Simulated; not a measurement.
# How many bands does the GW gap of AlGa5P6 (zincblende [001] superlattice) need?

How do accuracy and time trade against each other in G0W0 on AlGa5P6 (zincblende [001] superlattice)?

Program: an electronic-structure code. Level of theory: G0W0 on PBEsol, plane waves, PAW; PAW set soft_1. Results are calculated unless marked as measured.

## 1. Set-up

The cell holds 12 atoms: 5 Ga, 6 P and 1 Al. Its edges and angles: a = 3.853 Å, b = 3.853 Å, c = 16.310 Å, α = 90.0°, β = 90.0°, γ = 90.0°. It derives from GaP. Regions: GaP, 10 atoms (5 Ga and 5 P); AlP, 2 atoms (1 Al and 1 P). The structure's axis is c.

The structure was relaxed with PBEsol. The runs that relaxed it are not among those shown.

## 2. 255 empty bands, screening to 60 eV

G0W0 replaces the xc potential by the self-energy, built once from these orbitals. Only a window of levels is corrected, while the sums run over the empty bands that the input names. This step takes PAW set soft_1 files.

input.yaml

```yaml
crystal:
  lattice:
    - [3.8531237475, 0.0, 0.0]
    - [0.0, 3.8531242371, 0.0]
    - [0.0, 0.0, 16.3099893427]
  atoms:
    - { symbol: Ga, position: [0.0, 0.0, 0.0423043212] }
    - { symbol: P, position: [0.5, 0.0, 0.1255139933] }
    - { symbol: Ga, position: [0.5, 0.5, 0.2086568098] }
    - { symbol: P, position: [0.0, 0.5, 0.2918236953] }
    - { symbol: Ga, position: [0.0, 0.0, 0.3749936069] }
    - { symbol: P, position: [0.5, 0.0, 0.4581635355] }
    - { symbol: Ga, position: [0.5, 0.5, 0.5413304302] }
    - { symbol: P, position: [0.0, 0.5, 0.6244731346] }
    - { symbol: Ga, position: [0.0, 0.0, 0.7076828748] }
    - { symbol: P, position: [0.5, 0.0, 0.7912031345] }
    - { symbol: Al, position: [0.5, 0.5, 0.8749937784] }
    - { symbol: P, position: [0.0, 0.5, 0.9587842388] }
kpoints:
  mp_grid: { grid: [4, 4, 2] }
hamiltonian:
  xc: pbesol
  pseudopotentials: { kind: paw, paw: { folder: soft_1 }, xc_functional: pbe }
scf:
  occupations: { method: fixed }
gw:
  n_empty_bands: 255
  ecut_chi: 60
  qp_bands: [v4, c4]
  qp_kpoints: band_edges
  screening: { model: contour_deformation }
```

The run is started by

```bash
$ dft run input.yaml --threads 3 --pin off --max-ram 92160MiB --backend cuda --events-out ev --progress --plain --runs-dir out --devices 1 --max-vram 13GiB
```

Numbers of over 12 decimals in the logs are rounded to 6 here.

The log of the run:

```text
Warning: the atoms were moved onto the symmetric positions of the space group found under crystal.symmetry.tolerance 1.0e-5 (fractional; no operation is sought that the atoms, as they stand in a round, miss by more than twice it, and no atom is moved by as much as it), and the run uses the moved positions. Before a round's move an operation carried an atom to 4.86e-6 Å from where it should land, the largest such dist [...]
GPUs: using 1 of 1 available (devices: 1).
Engine: dft, x86_64-unknown-linux-gnu
Pseudopotentials: kind: paw
Pseudopotential: Ga, paw, valence charge 13, recommended cutoff 420 eV (normal), soft_1/Ga.paw
Pseudopotential: P, paw, valence charge 5, recommended cutoff 420 eV (normal), soft_1/P.paw
Pseudopotential: Al, paw, valence charge 3, recommended cutoff 420 eV (normal), soft_1/Al.paw
Functional definition: PBEsol
  exchange = pbesol_x
  correlation = pbesol_c
device memory: the entry about to start is reckoned to put 3.7 GiB on a device that reports 58.3 GiB free (of which the cap on the GPU budget leaves the run 13.0 GiB)
GPU FFT provider: cuFFT
GPU libraries: cuBLAS 13.8.2, cuFFT 12.4.0, cuSOLVER 12.3.4
Crystal: 12 atoms, lattice volume = 242.147 Å³
Basis set: ecut = 420 eV, 4743 PW (Γ)
Bands: 61, of which v1, the nominal top of the filled ones, is band 49 counted from 1 (48 counted from 0)
Symmetry: 8 space group operations
Space group: P-4m2 (ITA 115), of the structure as read, at distance tolerance 6.2e-5 Å
k-points: 12 of 32
Non-local potential: Ga, projectors of the file, l = 0: 2, l = 1: 2, l = 2: 3, l = 3: 1
Non-local potential: P, projectors of the file, l = 0: 2, l = 1: 2, l = 2: 1
Non-local potential: Al, projectors of the file, l = 0: 2, l = 1: 2, l = 2: 1
PAW form: soft (Blöchl's): semilocal exchange-correlation on the pseudo side does not see the compensation charge
PAW frozen core: Ga, regenerated for the run's functional, and the local potential with it (the file was generated under x = pbe(κ = 0.804, μ = 0.219515), c = pbe(β = 0.066725))
PAW frozen core: P, regenerated for the run's functional, and the local potential with it (the file was generated under x = pbe(κ = 0.804, μ = 0.219515), c = pbe(β = 0.066725))
PAW frozen core: Al, regenerated for the run's functional, and the local potential with it (the file was generated under x = pbe(κ = 0.804, μ = 0.219515), c = pbe(β = 0.066725))
PAW one-centre angular grid: Ga, 590 points (default); XC on 64 Gauss nodes
PAW one-centre angular grid: P, 110 points (default); XC on 64 Gauss nodes
PAW one-centre angular grid: Al, 110 points (default); XC on 64 Gauss nodes
Initial density: superposition of atomic densities (chi_scale 0.1, normalization cell, long waves kept (reshape's long-wave potential 0.01 eV rms))
Initial wavefunctions: pseudopotential atomic-orbital guess
GPU buffer pool allocated for 87480 grid points (all kernels)
GPU transforms: local potential and band sums: pruned to the plane-wave sphere, on 25×25×120
Functional: x = pbesol(κ = 0.804, μ = 0.123457), c = pbesol(β = 0.046)
SCF iter   1: F=—  HF=-23686.898821 eV  |F-HF|=—  |Δ(HF+E_count)|=         —  Δρ=4.55e-2  dr2=4.22e0  ethr=3.10e-3  ⟨swp⟩=5.9  Hψ=2623  notcnv=0  defer=94
preconditioner: auto → Resta (q_TF=auto, 2.346 Å⁻¹)  ε∞=4.1  [insulator: Δε(μ)=1.783 eV  Ē_g=13.383 eV  n_scr=60 (ndim 8)  ℏωp=23.6 eV  f_vac=0.000  ε∞_Penn≈4.1]
SCF iter   2: F=—  HF=-23686.023291 eV  |F-HF|=—  |Δ(HF+E_count)|=   8.76e-1  Δρ=2.61e-2  dr2=1.22e0  ethr=3.10e-3  ⟨swp⟩=2.1  Hψ=1055  notcnv=0  defer=104
SCF iter   3: F=—  HF=-23685.808772 eV  |F-HF|=—  |Δ(HF+E_count)|=   2.15e-1  Δρ=5.69e-3  dr2=8.24e-2  ethr=1.25e-3  ⟨swp⟩=2.4  Hψ=1272  notcnv=0  defer=112
SCF iter   4: F=—  HF=-23685.748871 eV  |F-HF|=—  |Δ(HF+E_count)|=   5.99e-2  Δρ=1.92e-3  dr2=1.34e-2  ethr=8.41e-5  ⟨swp⟩=3.1  Hψ=1309  notcnv=0  defer=120
SCF iter   5: F=—  HF=-23685.749947 eV  |F-HF|=—  |Δ(HF+E_count)|=   1.08e-3  Δρ=8.19e-4  dr2=1.73e-3  ethr=1.37e-5  ⟨swp⟩=2.1  Hψ=1339  notcnv=0  defer=120
SCF iter   6: F=—  HF=-23685.751575 eV  |F-HF|=—  |Δ(HF+E_count)|=   1.63e-3  Δρ=1.31e-4  dr2=1.52e-4  ethr=1.76e-6  ⟨swp⟩=2.2  Hψ=1026  notcnv=0  defer=120
SCF iter   7: F=—  HF=-23685.751596 eV  |F-HF|=—  |Δ(HF+E_count)|=   2.11e-5  Δρ=4.90e-5  dr2=1.62e-5  ethr=1.55e-7  ⟨swp⟩=2.1  Hψ=1214  notcnv=0  defer=120
SCF iter   8: F=—  HF=-23685.751599 eV  |F-HF|=—  |Δ(HF+E_count)|=   3.58e-6  Δρ=1.93e-5  dr2=5.27e-7  ethr=1.65e-8  ⟨swp⟩=2.2  Hψ=1254  notcnv=0  defer=120
SCF iter   9: F=—  HF=-23685.751601 eV  |F-HF|=—  |Δ(HF+E_count)|=   1.34e-6  Δρ=6.59e-6  dr2=9.89e-8  ethr=1.02e-10  ⟨swp⟩=13.8  Hψ=3571  notcnv=0
SCF iter  10: F=-23685.751601 eV  HF=-23685.751601 eV  |F-HF|=7.36e-8  |Δ(HF+E_count)|=   4.04e-8  Δρ=3.60e-6  dr2=3.90e-8  ethr=1.01e-10  ⟨swp⟩=3.0  Hψ=1883  notcnv=0
SCF 1 converged in 10 iterations: F = -23685.751601 eV  dr2 = 3.90e-8
  greatest PAW one-centre occupation: 0.994 electrons in one spin orbital (limit 2), on the Ga atom at site 0 (counted from 0), in its partial waves of l = 2
device memory: the entry about to start is reckoned to put 4.6 GiB (of the 4.7 GiB reckoned in all, the device holds 0.1 GiB already) on a device that reports 54.4 GiB free (of which the cap on the GPU budget leaves the run 12.9 GiB)
NSCF: frozen V_eff on 12 k-points
the band table was solved once the SCF had ended and its energy, with any forces and stress, was formed, with the checks that follow a solve (3484 applications of the Hamiltonian). They found nothing against the state; the energy, forces and stress were not computed again (output.eigenvalues in the input reference)
device memory: the entry about to start is reckoned to put 5.6 GiB on a device that reports 55.4 GiB free (of which the cap on the GPU budget leaves the run 13.0 GiB)
NSCF: frozen V_eff on 12 k-points
G₀W₀ screening: q 1/12
[... further progress lines ...]
SCF converged after 10 iterations
Free energy (F): -23685.751601 eV
Harris-Foulkes:  -23685.751601 eV  (|F-HF|=7.36e-8)
Internal energy: -23685.751601 eV  (E = F + TS)
E sigma→0 (E₀):  -23685.751601 eV
Fermi energy:    6.711907 eV
--- Per-component energies (eV) ---
  E_band       = -307.192123
  E_kinetic    = 996.674678
  E_local      = -9890.466427  (includes V_loc(G=0)·N_el)
  E_nonlocal   = -252.515356
  E_hartree    = 5803.604264
  E_xc         = -785.518265
  E_vxc        = -677.373065  (∫ρ·V_xc dr)
  E_paw        = -13479.582574  (= ΣΔE_a)
  E_vpaw       = -2090.713968  (= ΣTr[D̂ρ^β])
  E_aug_tail   = -0.001052  (compensation charges beyond the density's cutoff)
  E_ewald      = -6082.557480
  E_core_change = 4.610611  (= ΣΔE_core)
  E_smearing   = -0.000000  (= −TS)
  E_closure    = 0.000000  (closes the sum)
  Σ components = -23685.751601   (vs F -23685.751601, Δ=0.00e0)
--- Band table (eV; the first three rows and the last of 12) ---
  k-point 0: bands = [... 45 lower, 5.7830, 6.7025, 6.7119, 6.7119, 8.1596, 8.3645, 8.4088, 8.4276, ... 8 higher]
  k-point 1: bands = [... 45 lower, 6.3207, 6.3207, 6.4592, 6.4592, 8.1104, 8.2485, 8.7499, 8.7847, ... 8 higher]
  k-point 2: bands = [... 45 lower, 5.8682, 5.9526, 5.9840, 6.4567, 8.7631, 8.8880, 9.0894, 9.2597, ... 8 higher]
  k-point 11: bands = [... 45 lower, 3.8225, 3.8658, 3.8805, 3.8805, 8.6215, 8.6215, 8.8100, 8.8468, ... 8 higher]
--- G₀W₀: contour deformation, 6 samples at zero and on the imaginary axis and 1 off it, 32 q-points, 255 empty bands' worth ---
  eigenvalues of the whole cell's RPA ε∞ on this k-mesh (on a slab, of 1 + 4πα/V) = 10.2227, 13.0059, 13.0059; static W/v taken at q = 0 is 0.072121
  bands read: the sum over 304 bands ends inside a degenerate multiplet in 1 slot, whose members it reads at an even weight; the widest, k=1: bands 304 to 305 (counted from 1) at 1/2 each
  gw.qp_kpoints: band_edges: 8 of 12 stored k-points solved, in 1 pass; an edge of the gap read off the rows below is read off those points alone
    valence top: of the k-points left out ik 6 came nearest to being solved in a further pass, in band 49 (counted from 1, as in the quasiparticle table): it holds the edge there only if its correction is more favourable than any solved in that band by at least 1.122 eV; those differ by 0.133 eV
    conduction bottom: of the k-points left out ik 6 came nearest to being solved in a further pass, in band 50 (counted from 1, as in the quasiparticle table): it holds the edge there only if its correction is more favourable than any solved in that band by at least 0.695 eV; those differ by 0.357 eV
    ik  band        ε_KS         Σx   Σc(E_QP)       V_xc       Z   E_QP_lin       E_QP  E_QP is
     0    46      5.7830   -16.4419     1.9008   -14.3071  0.7616     5.5482     5.5489  root
     0    47      6.7025   -16.5841     1.3570   -15.0806  0.7714     6.5557     6.5560  root
     0    48      6.7119   -17.0106     1.6292   -15.1993  0.7687     6.5296     6.5299  root
     0    49      6.7119   -17.0106     1.6292   -15.1993  0.7687     6.5296     6.5299  root
     0    50      8.1596    -6.5014    -3.6746   -10.4802  0.7901     8.4648     8.4638  root
     0    51      8.3645    -7.2039    -3.6935   -11.3042  0.7883     8.7730     8.7712  root
     0    52      8.4088    -7.9927    -3.6541   -12.1577  0.7868     8.9225     8.9197  root
     0    53      8.4276    -7.9471    -3.7263   -12.1775  0.7851     8.9346     8.9317  root
     1    46      6.3207   -16.5253     1.7363   -14.5861  0.7658     6.1173     6.1178  root
     1    47      6.3207   -16.5253     1.7363   -14.5861  0.7658     6.1173     6.1178  root
     1    48      6.4592   -16.8527     1.6693   -14.9923  0.7675     6.2677     6.2680  root
     1    49      6.4592   -16.8527     1.6693   -14.9923  0.7675     6.2677     6.2680  root
     1    50      8.1104    -6.7522    -3.6639   -10.7757  0.7891     8.4714     8.4700  root
     1    51      8.2485    -7.1868    -3.6489   -11.2049  0.7898     8.6192     8.6177  root
     1    52      8.7499    -7.2199    -3.8325   -11.5097  0.7838     9.2098     9.2073  root
     1    53      8.7847    -7.1947    -3.8321   -11.4503  0.7853     9.2104     9.2082  root
     2    46      5.8682   -16.6085     1.9108   -14.4730  0.7624     5.6428     5.6435  root
     2    47      5.9526   -16.2790     1.6268   -14.4705  0.7664     5.7706     5.7710  root
     2    48      5.9840   -16.3533     1.6216   -14.5482  0.7667     5.8001     5.8005  root
     2    49      6.4567   -16.9263     1.7393   -14.9968  0.7667     6.2662     6.2666  root
     2    50      8.7631    -7.2172    -3.8084   -11.4621  0.7856     9.2018     9.1995  root
     2    51      8.8880    -9.1453    -3.6810   -13.4748  0.7820     9.5413     9.5365  root
     2    52      9.0894    -8.7837    -3.7763   -13.1561  0.7813     9.6899     9.6856  root
     2    53      9.2597    -7.7495    -3.8941   -12.1431  0.7807     9.7624     9.7592  root
[...]
11    46      3.8225   -15.5452     2.4264   -12.8319  0.7414     3.5339     3.5356  root
    11    47      3.8658   -15.6523     2.5705   -12.7286  0.7371     3.5101     3.5127  root
    11    48      3.8805   -15.4679     2.4342   -12.7189  0.7410     3.5637     3.5657  root
    11    49      3.8805   -15.4679     2.4342   -12.7189  0.7410     3.5637     3.5657  root
    11    50      8.6215    -6.6210    -3.6373   -10.5702  0.7888     8.9344     8.9333  root
    11    51      8.6215    -6.6210    -3.6373   -10.5702  0.7888     8.9344     8.9333  root
    11    52      8.8100    -7.6563    -3.6719   -11.8409  0.7834     9.3258     9.3228  root
    11    53      8.8468    -7.1902    -3.6492   -11.1417  0.7901     9.1501     9.1491  root
```

Run time: 25 s. Hardware: 1 × NVIDIA H100 80GB HBM3 (shared by 6 runs) with 3 threads of AMD EPYC 7R13 (Zen 3), shared host; peak memory 1.6 GiB.

This step gave:

- bands summed: 304
- RPA ε∞ on this mesh (eigenvalues): 10.22, 13.01, 13.01
- plane waves in the screening matrix: 281
- q-points in the mesh: 32
- G0W0 gap on the mesh: 1.904 eV
- k of the valence top: 0, 0, 0
- k of the conduction bottom: -0.5, -0.5, 0
- starting gap on the mesh: 1.399 eV
- Z at the valence top: 0.7714
- Z at the conduction bottom: 0.7939
- least direct G0W0 gap on the computed points: 1.908 eV

The gap on the mesh goes from 1.40 eV to 1.90 eV, a correction of +0.51 eV, though a band edge has moved to another state.

## 3. 1010 empty bands, screening to 150 eV

Bands and screening cutoff are moved together, since each hides the error of the other.

Changes to input.yaml since step 2:

```diff
@@ -26,4 +26,4 @@
 gw:
-  n_empty_bands: 255
-  ecut_chi: 60
+  n_empty_bands: 1010
+  ecut_chi: 150.0
   qp_bands: [v4, c4]
```

The log of the run:

```text
[...]
GPUs: using 1 of 1 available (devices: 1).
[...]
GPU FFT provider: cuFFT
GPU libraries: cuBLAS 13.8.2, cuFFT 12.4.0, cuSOLVER 12.3.4
Crystal: 12 atoms, lattice volume = 242.147 Å³
Basis set: ecut = 420 eV, 4743 PW (Γ)
Bands: 61, of which v1, the nominal top of the filled ones, is band 49 counted from 1 (48 counted from 0)
[... 1 set-up line as in the run before ...]
[...]
k-points: 12 of 32
[...]
GPU buffer pool allocated for 87480 grid points (all kernels)
[...]
SCF iter   1: F=—  HF=-23686.898821 eV  |F-HF|=—  |Δ(HF+E_count)|=         —  Δρ=4.55e-2  dr2=4.22e0  ethr=3.10e-3  ⟨swp⟩=5.9  Hψ=2623  notcnv=0  defer=94
[...]
SCF iter  10: F=-23685.751601 eV  HF=-23685.751601 eV  |F-HF|=7.36e-8  |Δ(HF+E_count)|=   4.04e-8  Δρ=3.60e-6  dr2=3.90e-8  ethr=1.01e-10  ⟨swp⟩=3.0  Hψ=1883  notcnv=0
SCF 1 converged in 10 iterations: F = -23685.751601 eV  dr2 = 3.90e-8
[...]
NSCF: frozen V_eff on 12 k-points
[...]
G₀W₀ screening: q 1/12
[... further progress lines ...]
SCF converged after 10 iterations
Free energy (F): -23685.751601 eV
[...]
Internal energy: -23685.751601 eV  (E = F + TS)
E sigma→0 (E₀):  -23685.751601 eV
Fermi energy:    6.711907 eV
[...]
--- Band table (eV; the first three rows and the last of 12) ---
  k-point 0: bands = [... 45 lower, 5.7830, 6.7025, 6.7119, 6.7119, 8.1596, 8.3645, 8.4088, 8.4276, ... 8 higher]
  k-point 1: bands = [... 45 lower, 6.3207, 6.3207, 6.4592, 6.4592, 8.1104, 8.2485, 8.7499, 8.7847, ... 8 higher]
  k-point 2: bands = [... 45 lower, 5.8682, 5.9526, 5.9840, 6.4567, 8.7631, 8.8880, 9.0894, 9.2597, ... 8 higher]
  k-point 11: bands = [... 45 lower, 3.8225, 3.8658, 3.8805, 3.8805, 8.6215, 8.6215, 8.8100, 8.8468, ... 8 higher]
[...]
0    46      5.7830   -16.4419     1.5338   -14.3071  0.7583     5.1771     5.1820  root
     0    47      6.7025   -16.5841     0.9468   -15.0806  0.7670     6.1429     6.1457  root
     0    48      6.7119   -17.0106     1.2209   -15.1993  0.7644     6.1180     6.1216  root
     0    49      6.7119   -17.0106     1.2209   -15.1993  0.7644     6.1180     6.1216  root
     0    50      8.1596    -6.5014    -3.8727   -10.4802  0.7890     8.2658     8.2657  root
     0    51      8.3645    -7.2039    -3.9443   -11.3042  0.7871     8.5206     8.5203  root
     0    52      8.4088    -7.9927    -3.9621   -12.1577  0.7852     8.6121     8.6117  root
     0    53      8.4276    -7.9471    -4.0198   -12.1775  0.7834     8.6387     8.6383  root
[...]
11    50      8.6215    -6.6210    -3.8550   -10.5702  0.7875     8.7158     8.7157  root
    11    51      8.6215    -6.6210    -3.8550   -10.5702  0.7875     8.7158     8.7157  root
    11    52      8.8100    -7.6563    -3.9776   -11.8409  0.7816     9.0176     9.0171  root
    11    53      8.8468    -7.1902    -3.8698   -11.1417  0.7888     8.9286     8.9285  root
```

Run time: 88 s. Hardware: 1 × NVIDIA H100 80GB HBM3 (shared by 6 runs) with 3 threads; peak memory 4.2 GiB; 2.5 min of CPU time.

This step gave:

* bands summed: 1059
* RPA ε∞ on this mesh (eigenvalues): 10.18, 12.94, 12.94
* plane waves in the screening matrix: 1021
* q-points in the mesh: 32
* G0W0 gap on the mesh: 2.101 eV
* k of the valence top: 0, 0, 0
* k of the conduction bottom: 0, 0, -0.5
* starting gap on the mesh: 1.399 eV
* Z at the valence top: 0.7670
* Z at the conduction bottom: 0.7879
* least direct G0W0 gap on the computed points: 2.120 eV

Against the run with 4×4×2 mesh, 255 empty bands, screening to 60 eV, PAW set soft_1 files, the gap moves by +0.20 eV.

## 4. The runs together

Times are wall times on 1 × NVIDIA H100 80GB HBM3 (shared by 6 runs) with 3 threads of AMD EPYC 7R13 (Zen 3), shared host, good to a factor of about two.

```tsv
mesh	files	frequency	bands summed	cutoff (eV)	start (eV)	G0W0 (eV)	time	host memory (GiB)
4×4×2	PAW set soft_1	contour deformation	304	60	1.399	1.904	25 s	1.6
4×4×2	PAW set soft_1	contour deformation	1059	150	1.399	2.101	88 s	4.2
```

The parts of the quasiparticle energy at the two band edges (eV; QP = start + Σx + Σc − Vxc):

```tsv
run	edge	start	Σx	Σc	Vxc	Z	QP
304 bands	valence top	6.70	-16.58	1.36	-15.08	0.77	6.56
304 bands	conduction bottom	8.18	-6.65	-3.54	-10.47	0.79	8.46
1059 bands	valence top	6.70	-16.58	0.95	-15.08	0.77	6.15
1059 bands	conduction bottom	8.11	-6.75	-3.89	-10.78	0.79	8.25
```

 Where G0W0 reorders the edges (304 bands), the two states listed lie further apart at the start than the starting gap.

## 5. Results

| Property | Result |
| --- | --- |
| 304 bands, 60 eV | 1.904 eV |
| 1059 bands, 150 eV | 2.101 eV |
| mesh and start | 4×4×2, PBEsol |

In words: From 304 to 1059 bands the gap moves by +0.20 eV while the time grows 3.5-fold. The states at the edges change along the series or lie close to crossing, so no limit is drawn from it. The 4×4×2 mesh is coarse for this cell (its supercell is 15 Å along the shortest edge). The RPA ε∞ on it, from the PBEsol start, is 10.18 and 12.94; such meshes misread the long-range screening, most where the gap is narrow. The many-body steps are scalar-relativistic: spin-orbit coupling is not in them.

[Paths, hosts, dates, memory and timing lines, banners, echoed tables and standing remarks are left out of the program output.]

[Logs are printed without paths, hosts, clocks, repeated set-up lines and the standing remarks that a program may print on its own settings, such as how far it seeks lower states.]

[Runs of the session that timed out or met a known fault of the program may be left out.]

[Cells called generated may have been cut or substituted from an entry of the Crystallography Open Database or the Materials Project.]

[Hosts, paths, dates, database ids (printed as entryN), source tags and the programs' standing remarks are cut or masked in the printed files.]
